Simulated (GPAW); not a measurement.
## Work function of 1T-PbClBr monolayer at several levels

How far do functional and basis move the work function of 1T-PbClBr monolayer? Where a layer proves gapped, the work function hangs on where the smearing puts the Fermi level, and the band edges take its place.

Main program and level: GPAW 26.7.0; GPAW, PAW setups; layer in a repeated cell with vacuum, relaxation of atoms and in-plane cell, in the first sound run; inputs show where later runs differ.

## 1. Set-up

The cell holds 3 atoms: 1 Br, 1 Pb and 1 Cl. Cell: a = 3.500 Å, b = 3.500 Å, c = 20.992 Å, α = 90.0°, β = 90.0°, γ = 120.0°. Vacuum lies along c.

## 2. Relaxing the atoms

The atoms are relaxed first, since the surface dipole, and with it the work function, follows the positions of the outer layers.

Input file run.py:

```python
import json
import numpy as np
from ase import Atoms
from ase.filters import FrechetCellFilter
from ase.optimize import BFGS
from gpaw import GPAW, PW

slab = Atoms(
    ['Br', 'Pb', 'Cl'],
    positions=[
        [1.74987, 1.01029, 9.00000],
        [0.00000, 0.00000, 10.64734],
        [-0.00000, 2.02058, 11.99181]],
    cell=[[3.49974, 0.0, 0.0], [-1.74987, 3.03087, 0.0], [0.0, 0.0, 20.9918]],
    pbc=[True, True, True])

slab.calc = GPAW(mode=PW(600), xc='PBE', kpts={'size': (9, 9, 1), 'gamma': True},
                 occupations={'name': 'fermi-dirac', 'width': 0.05}, nbands='200%',
                 convergence={'density': 1e-05}, maxiter=200,
                 symmetry={'tolerance': 1e-3}, txt='slab.txt')
result = {}
# The in-plane cell is free; stress needs a cell that repeats along all three vectors
path = []
opt = BFGS(FrechetCellFilter(slab, mask=[1, 1, 0, 0, 0, 1]), maxstep=0.2)
opt.attach(lambda: path.append((slab.get_potential_energy(), slab.positions.tolist(), slab.get_forces().tolist())))
result['relaxed'] = bool(opt.run(fmax=0.02, steps=45))
result['path'] = path
result['cell'] = slab.cell.tolist()
print('in-plane lattice', slab.cell.cellpar().round(4)[[0, 1, 5]])
energy = slab.get_potential_energy()
fermi = slab.calc.get_fermi_level()
v = slab.calc.get_electrostatic_potential().mean((0, 1)) - fermi
n = slab.calc.get_pseudo_density().mean((0, 1))
L = slab.cell[2, 2]
z = np.arange(len(v)) * L / len(v)
low, high = slab.positions[:, 2].min(), slab.positions[:, 2].max()
below, above = np.interp([low - 6.8, high + 6.8], z, v)
slopes = [np.interp(x, z, np.gradient(v, z)) for x in (low - 6.8, high + 6.8)]
eps = np.array([[slab.calc.get_eigenvalues(k, s) for k in range(len(slab.calc.get_ibz_k_points()))]
                for s in range(slab.calc.get_number_of_spins())]) - fermi
top, bottom = eps[eps < 0].max(), eps[eps > 0].min()
dipole = slab.get_dipole_moment()[2]
print(f'energy {energy:.4f} eV, Fermi level {fermi:.4f} eV, dipole {dipole:.5f} e A')
print(f'potential 6.8 A off the faces, from the Fermi level: lower {below:.4f} eV, upper {above:.4f} eV')
print(f'slope of the potential there: lower {slopes[0]:.5f}, upper {slopes[1]:.5f} eV/A')
print(f'nearest levels on the mesh: {top:.4f} and {bottom:.4f} eV')
print('magnetic moment', round(slab.get_magnetic_moment(), 3))
result.update(energy=energy, fermi=fermi, dipole=dipole, below=below, above=above, slopes=slopes, edges=[top, bottom],
              z=z.tolist(), v=v.tolist(), n=n.tolist(), positions=slab.positions.tolist(),
              forces=slab.get_forces(apply_constraint=False).tolist(), moments=slab.get_magnetic_moments().tolist())
json.dump(result, open('result.json', 'w'))
```

Run with:

```
OMP_NUM_THREADS=1 OPENBLAS_NUM_THREADS=1 python run.py
```

The log of the run:

```text
Step          Energy          fmax
BFGS:    0       -5.527706        7.423888
BFGS:    1       -7.751684        4.882442
BFGS:    2       -9.738973        1.850627
BFGS:    3      -10.087478        0.860521
BFGS:    4      -10.160481        0.399793
BFGS:    5      -10.173765        0.438534
BFGS:    6      -10.187998        0.489581
BFGS:    7      -10.216966        0.515730
BFGS:    8      -10.257627        0.524521
BFGS:    9      -10.300299        0.412028
BFGS:   10      -10.323444        0.248884
BFGS:   11      -10.327035        0.218132
BFGS:   12      -10.328439        0.172268
BFGS:   13      -10.330463        0.057644
BFGS:   14      -10.331102        0.023614
BFGS:   15      -10.331164        0.003319
in-plane lattice [  4.4309   4.4309 120.    ]
energy -10.3312 eV, Fermi level -3.3618 eV, dipole -0.00684 e A
potential 6.8 A off the faces, from the Fermi level: lower 5.7495 eV, upper 5.7641 eV
slope of the potential there: lower -0.00345, upper -0.00346 eV/A
nearest levels on the mesh: -1.4027 and 1.4841 eV
magnetic moment 0.0
```

It took 19 min on 1 thread of Arm Neoverse V1, shared host; peak memory 0.61 GiB.

This step gave:

| Property | Result |
| --- | --- |
| dipole along the normal | -0.006843 e·Å |
| levels nearest the Fermi level on the mesh | -1.403, 1.484 eV from the Fermi level |

The electrostatic potential energy of an electron (without an applied field's), less the Fermi level, planar mean by z:

```csv
z (Å),"electrostatic potential energy of an electron (without an applied field's), less the Fermi level, planar mean (eV)"
0.0,5.76
0.5,5.76
1.0,5.75
1.5,5.75
2.0,5.75
2.5,5.75
3.0,5.75
3.5,5.74
4.0,5.74
4.5,5.74
5.0,5.74
5.5,5.74
6.0,5.73
6.5,5.72
7.0,5.66
7.5,5.36
8.0,3.91
8.5,-1.83
9.0,-7.49
9.5,-2.07
10.0,-3.38
10.5,-11.5
11.0,-7.75
11.5,-2.53
12.0,-7.64
12.5,-0.760
13.0,4.43
13.5,5.52
14.0,5.73
14.5,5.77
15.0,5.78
15.5,5.78
16.0,5.77
16.5,5.77
17.0,5.77
17.5,5.77
18.0,5.77
18.5,5.77
19.0,5.76
19.5,5.76
20.0,5.76
20.5,5.76
```

The pseudo valence density, planar mean by z:

z (Å), pseudo valence density, planar mean (e/Å³) and a bar:
```
        5      0.000 
        6      0.000 
        7      0.004 
        8      0.096 ######
        9      0.239 ###############
       10      0.297 ###################
       11      0.479 ##############################
       12      0.290 ##################
       13      0.082 #####
       14      0.003 
       15      0.000 
       16      0.000
```

The relaxation lowered the energy of the cell by 4.80 eV (energies extrapolated to zero smearing; the optimiser's log prints free energies). The largest force left on a free atom is 0.0022 eV/Å.

## 3. Plane waves, PBE

The work function is the vacuum plateau of the electrostatic potential less the Fermi level; a dipole layer lets the two faces have plateaus of their own.

This step: GPAW, PAW setups; slab in vacuum (GPAW 26.7.0).

The cell differs from the one that the last finished run ended in (c 20.992 → 21.158 Å).

run.py, as its differences from that of step 2:

```diff
@@ -3,4 +3,2 @@
 from ase import Atoms
-from ase.filters import FrechetCellFilter
-from ase.optimize import BFGS
 from gpaw import GPAW, PW
@@ -10,21 +8,14 @@
     positions=[
-        [1.74987, 1.01029, 9.00000],
-        [0.00000, 0.00000, 10.64734],
-        [-0.00000, 2.02058, 11.99181]],
-    cell=[[3.49974, 0.0, 0.0], [-1.74987, 3.03087, 0.0], [0.0, 0.0, 20.9918]],
-    pbc=[True, True, True])
+        [2.21544, 1.27909, 9.00000],
+        [-0.00000, -0.00000, 10.70191],
+        [0.00000, 2.55818, 12.15790]],
+    cell=[[4.43089, -0.0, 0.0], [-2.21544, 3.83727, 0.0], [0.0, 0.0, 21.1579]],
+    pbc=[True, True, False])
 
-slab.calc = GPAW(mode=PW(600), xc='PBE', kpts={'size': (9, 9, 1), 'gamma': True},
+slab.calc = GPAW(mode=PW(400), xc='PBE', kpts={'size': (9, 9, 1), 'gamma': True},
                  occupations={'name': 'fermi-dirac', 'width': 0.05}, nbands='200%',
                  convergence={'density': 1e-05}, maxiter=200,
+                 poissonsolver={'dipolelayer': 'xy'},
                  symmetry={'tolerance': 1e-3}, txt='slab.txt')
 result = {}
-# The in-plane cell is free; stress needs a cell that repeats along all three vectors
-path = []
-opt = BFGS(FrechetCellFilter(slab, mask=[1, 1, 0, 0, 0, 1]), maxstep=0.2)
-opt.attach(lambda: path.append((slab.get_potential_energy(), slab.positions.tolist(), slab.get_forces().tolist())))
-result['relaxed'] = bool(opt.run(fmax=0.02, steps=45))
-result['path'] = path
-result['cell'] = slab.cell.tolist()
-print('in-plane lattice', slab.cell.cellpar().round(4)[[0, 1, 5]])
 energy = slab.get_potential_energy()
```

The log of the run:

```text
energy -10.2198 eV, Fermi level -2.9362 eV, dipole -0.00547 e A
potential 6.8 A off the faces, from the Fermi level: lower 5.2837 eV, upper 5.3421 eV
slope of the potential there: lower -0.00000, upper 0.00002 eV/A
nearest levels on the mesh: -1.8492 and 1.0402 eV
magnetic moment 0.0
```

The job ended after 47 s (1 thread; peak memory 0.25 GiB).

This step gave:

```yaml
dipole_along_the_normal: -0.005469 e·Å
levels_nearest_the_fermi_level_on_the_mesh: -1.849, 1.040 eV from the Fermi level
upper_work_function: 5.342 eV
lower_work_function: 5.284 eV
upper_ionisation_energy: 7.191 eV
```

Electrostatic potential energy of an electron (without an applied field's), less the Fermi level, planar mean against z:

z (Å), electrostatic potential energy of an electron (without an applied field's), less the Fermi level, planar mean (eV) and a bar from the least value:
```
        0        5.3 ##############################
        1        5.3 ##############################
        2        5.3 ##############################
        3        5.3 ##############################
        4        5.3 ##############################
        5        5.3 ##############################
        6        5.3 ##############################
        7        5.2 ##############################
        8        3.8 ###########################
        9       -7.9 ###
       10       -3.0 #############
       11       -9.5 
       12       -7.4 ####
       13        3.6 ##########################
       14        5.3 ##############################
       15        5.3 ##############################
       16        5.3 ##############################
       17        5.3 ##############################
       18        5.3 ##############################
       19        5.3 ##############################
       20        5.3 ##############################
       21        5.3 ##############################
```

Table of pseudo valence density, planar mean by z:

z (Å), pseudo valence density, planar mean (e/Å³) and a bar from the least value:
```
     0.00      0.000 
     0.65      0.000 
     1.08      0.000 
     1.73      0.000 
     2.16      0.000 
     2.81      0.000 
     3.45      0.000 
     3.89      0.000 
     4.53      0.000 
     5.18      0.000 
     5.61      0.000 
     6.26      0.000 
     6.69      0.001 
     7.34      0.010 
     7.99      0.074 ###
     8.42      0.200 ########
     9.07      0.235 ##########
     9.72      0.250 ##########
    10.15      0.324 #############
    10.79      0.734 ##############################
    11.23      0.369 ###############
    11.87      0.325 #############
    12.52      0.271 ###########
    12.95      0.114 #####
    13.60      0.014 #
    14.25      0.002 
    14.68      0.000 
    15.33      0.000 
    15.76      0.000 
    16.41      0.000 
    17.06      0.000 
    17.49      0.000 
    18.14      0.000 
    18.78      0.000 
    19.21      0.000 
    19.86      0.000 
    20.29      0.000 
    20.94      0.000
```

The layer is gapped, so the Fermi level lies somewhere inside the gap, set by smearing and numerics, and these work functions are no property of the material; the band edges below the vacuum level are. The potential is flat to 2.0e-5 eV/Å where it is read, so the vacuum is wide enough.

## 4. Self-consistent run: xc = "LDA"

The same geometry under LDA, to see how far the functional moves the levels against the vacuum.

run.py, as its differences from that of step 3:

```diff
@@ -14,3 +14,3 @@
 
-slab.calc = GPAW(mode=PW(400), xc='PBE', kpts={'size': (9, 9, 1), 'gamma': True},
+slab.calc = GPAW(mode=PW(400), xc='LDA', kpts={'size': (9, 9, 1), 'gamma': True},
                  occupations={'name': 'fermi-dirac', 'width': 0.05}, nbands='200%',
```

The log of the run:

```text
energy -11.3969 eV, Fermi level -3.2960 eV, dipole -0.00671 e A
potential 6.8 A off the faces, from the Fermi level: lower 5.6174 eV, upper 5.6891 eV
slope of the potential there: lower -0.00001, upper 0.00002 eV/A
nearest levels on the mesh: -1.7316 and 0.9412 eV
magnetic moment 0.0
```

Run time: 44 s. Hardware: 1 thread; peak memory 0.24 GiB.

Numbers from this step:

```yaml
dipole_along_the_normal: -0.006714 e·Å
levels_nearest_the_fermi_level_on_the_mesh: -1.732, 0.9412 eV from the Fermi level
upper_work_function: 5.689 eV
lower_work_function: 5.617 eV
upper_ionisation_energy: 7.421 eV
```

Table of electrostatic potential energy of an electron (without an applied field's), less the Fermi level, planar mean by z:

```csv
z (Å),"electrostatic potential energy of an electron (without an applied field's), less the Fermi level, planar mean (eV)"
0.0,5.65
0.5,5.62
1.0,5.62
1.5,5.62
2.0,5.62
2.5,5.62
3.0,5.62
3.5,5.62
4.0,5.62
4.5,5.62
5.0,5.62
5.5,5.62
6.0,5.61
6.5,5.61
7.0,5.56
7.5,5.32
8.0,4.18
8.5,-0.681
9.0,-7.51
9.5,-2.73
10.0,-2.52
10.5,-10.5
11.0,-9.03
11.5,-2.61
12.0,-6.99
12.5,-2.31
13.0,3.95
13.5,5.36
14.0,5.63
14.5,5.68
15.0,5.69
15.5,5.69
16.0,5.69
16.5,5.69
17.0,5.69
17.5,5.69
18.0,5.69
18.5,5.69
19.0,5.69
19.5,5.69
20.0,5.69
20.5,5.69
21.0,5.67
```

The pseudo valence density, planar mean by z:

```csv
z (Å),"pseudo valence density, planar mean (e/Å³)"
0.00,0
0.65,0
1.08,0
1.73,0
2.16,0
2.81,0
3.45,0
3.89,0
4.53,1.1e-6
5.18,1.0e-5
5.61,3.9e-5
6.26,3.1e-4
6.69,0.00124
7.34,0.00990
7.99,0.0736
8.42,0.199
9.07,0.236
9.72,0.250
10.15,0.325
10.79,0.734
11.23,0.371
11.87,0.325
12.52,0.270
12.95,0.114
13.60,0.0143
14.25,0.00163
14.68,3.9e-4
15.33,4.7e-5
15.76,1.2e-5
16.41,0
17.06,9.3e-7
17.49,0
18.14,0
18.78,0
19.21,0
19.86,0
20.29,0
20.94,0
```

Force by atom:

```csv
atom,x (eV/Å),y (eV/Å),z (eV/Å),size
Br1,0.000,0.000,0.412,0.412
Pb2,0.000,0.000,-0.016,0.016
Cl3,0.000,0.000,-0.395,0.395
```

The highest filled level lies 1.73 eV under the Fermi level, so the ionisation energy from the upper face is 5.689 + 1.73 = 7.421 eV, against 7.191 eV in the base run.

## 5. Self-consistent run: xc = "revPBE"

The same geometry under revPBE, to see how far the functional moves the levels against the vacuum.

run.py, as its differences from that of step 4:

```diff
@@ -14,3 +14,3 @@
 
-slab.calc = GPAW(mode=PW(400), xc='LDA', kpts={'size': (9, 9, 1), 'gamma': True},
+slab.calc = GPAW(mode=PW(400), xc='revPBE', kpts={'size': (9, 9, 1), 'gamma': True},
                  occupations={'name': 'fermi-dirac', 'width': 0.05}, nbands='200%',
```

The log of the run:

```text
energy -9.6141 eV, Fermi level -2.8264 eV, dipole -0.00443 e A
potential 6.8 A off the faces, from the Fermi level: lower 5.1810 eV, upper 5.2283 eV
slope of the potential there: lower -0.00000, upper 0.00002 eV/A
nearest levels on the mesh: -1.8769 and 1.1326 eV
magnetic moment 0.0
```

Run time: 47 s. Hardware: 1 thread; peak memory 0.25 GiB.

Numbers from this step:

```
dipole along the normal                    : -0.004432 e·Å
levels nearest the Fermi level on the mesh : -1.877, 1.133 eV from the Fermi level
upper work function                        : 5.228 eV
lower work function                        : 5.181 eV
upper ionisation energy                    : 7.105 eV
```

The highest filled level lies 1.88 eV under the Fermi level, so the ionisation energy from the upper face is 5.228 + 1.88 = 7.105 eV, against 7.191 eV in the base run.

## 6. Self-consistent run: xc = "vdW-DF2"

The same geometry under vdW-DF2, to see how far the functional moves the levels against the vacuum (the van der Waals functionals take revPBE setups).

run.py, as its differences from that of step 5:

```diff
@@ -14,3 +14,3 @@
 
-slab.calc = GPAW(mode=PW(400), xc='revPBE', kpts={'size': (9, 9, 1), 'gamma': True},
+slab.calc = GPAW(mode=PW(400), xc='vdW-DF2', kpts={'size': (9, 9, 1), 'gamma': True},
                  occupations={'name': 'fermi-dirac', 'width': 0.05}, nbands='200%',
```

The log of the run:

```text
energy -275.8997 eV, Fermi level -3.2332 eV, dipole -0.00647 e A
potential 6.8 A off the faces, from the Fermi level: lower 5.6448 eV, upper 5.7139 eV
slope of the potential there: lower -0.00001, upper 0.00003 eV/A
nearest levels on the mesh: -1.8436 and 0.9451 eV
magnetic moment 0.0
```

Wall time 60 s (1 thread); peak memory 0.47 GiB.

Numbers from this step:

- dipole along the normal: -0.006471 e·Å
- levels nearest the Fermi level on the mesh: -1.844, 0.9451 eV from the Fermi level
- upper work function: 5.714 eV
- lower work function: 5.645 eV
- upper ionisation energy: 7.557 eV

The highest filled level lies 1.84 eV under the Fermi level, so the ionisation energy from the upper face is 5.714 + 1.84 = 7.557 eV, against 7.191 eV in the base run.

## 7. OptPBE vdW: xc = "optPBE-vdW"

The same geometry under optPBE-vdW, to see how far the functional moves the levels against the vacuum (the van der Waals functionals take revPBE setups).

run.py, as its differences from that of step 6:

```diff
@@ -14,3 +14,3 @@
 
-slab.calc = GPAW(mode=PW(400), xc='vdW-DF2', kpts={'size': (9, 9, 1), 'gamma': True},
+slab.calc = GPAW(mode=PW(400), xc='optPBE-vdW', kpts={'size': (9, 9, 1), 'gamma': True},
                  occupations={'name': 'fermi-dirac', 'width': 0.05}, nbands='200%',
```

The log of the run:

```text
energy -43.2732 eV, Fermi level -2.9837 eV, dipole -0.00434 e A
potential 6.8 A off the faces, from the Fermi level: lower 5.3747 eV, upper 5.4211 eV
slope of the potential there: lower -0.00001, upper 0.00002 eV/A
nearest levels on the mesh: -1.9668 and 0.9453 eV
magnetic moment 0.0
```

The job ended after 59 s (1 thread; peak memory 0.47 GiB).

This step gave:

```yaml
dipole_along_the_normal: -0.004341 e·Å
levels_nearest_the_fermi_level_on_the_mesh: -1.967, 0.9453 eV from the Fermi level
upper_work_function: 5.421 eV
lower_work_function: 5.375 eV
upper_ionisation_energy: 7.388 eV
```

The highest filled level lies 1.97 eV under the Fermi level, so the ionisation energy from the upper face is 5.421 + 1.97 = 7.388 eV, against 7.191 eV in the base run.

## 8. Self-consistent run: xc = "RPBE"

The same geometry under RPBE, to see how far the functional moves the levels against the vacuum.

run.py, as its differences from that of step 7:

```diff
@@ -14,3 +14,3 @@
 
-slab.calc = GPAW(mode=PW(400), xc='optPBE-vdW', kpts={'size': (9, 9, 1), 'gamma': True},
+slab.calc = GPAW(mode=PW(400), xc='RPBE', kpts={'size': (9, 9, 1), 'gamma': True},
                  occupations={'name': 'fermi-dirac', 'width': 0.05}, nbands='200%',
```

The log of the run:

```text
energy -9.5762 eV, Fermi level -2.8125 eV, dipole -0.00414 e A
potential 6.8 A off the faces, from the Fermi level: lower 5.1777 eV, upper 5.2220 eV
slope of the potential there: lower -0.00000, upper 0.00002 eV/A
nearest levels on the mesh: -1.8909 and 1.1427 eV
magnetic moment 0.0
```

It took 47 s on 1 thread; peak memory 0.25 GiB.

This step gave:

- dipole along the normal: -0.004145 e·Å
- levels nearest the Fermi level on the mesh: -1.891, 1.143 eV from the Fermi level
- upper work function: 5.222 eV
- lower work function: 5.178 eV
- upper ionisation energy: 7.113 eV

Table of electrostatic potential energy of an electron (without an applied field's), less the Fermi level, planar mean by z:

```csv
z (Å),"electrostatic potential energy of an electron (without an applied field's), less the Fermi level, planar mean (eV)"
0.0,5.20
0.5,5.18
1.0,5.18
1.5,5.18
2.0,5.18
2.5,5.18
3.0,5.18
3.5,5.18
4.0,5.18
4.5,5.18
5.0,5.18
5.5,5.18
6.0,5.17
6.5,5.16
7.0,5.11
7.5,4.87
8.0,3.73
8.5,-1.17
9.0,-8.07
9.5,-3.33
10.0,-3.17
10.5,-11.2
11.0,-9.69
11.5,-3.22
12.0,-7.55
12.5,-2.81
13.0,3.48
13.5,4.89
14.0,5.15
14.5,5.21
15.0,5.22
15.5,5.22
16.0,5.22
16.5,5.22
17.0,5.22
17.5,5.22
18.0,5.22
18.5,5.22
19.0,5.22
19.5,5.22
20.0,5.22
20.5,5.22
21.0,5.21
```

The highest filled level lies 1.89 eV under the Fermi level, so the ionisation energy from the upper face is 5.222 + 1.89 = 7.113 eV, against 7.191 eV in the base run.

(Continued in part 2 of 2.)

[Logs are printed without paths, hosts, clocks, repeated set-up lines and the standing remarks that a program may print on its own settings, such as how far it seeks lower states.]

[Hosts, paths, dates, database ids (printed as entryN), source tags and the programs' standing remarks are cut or masked in the printed files.]
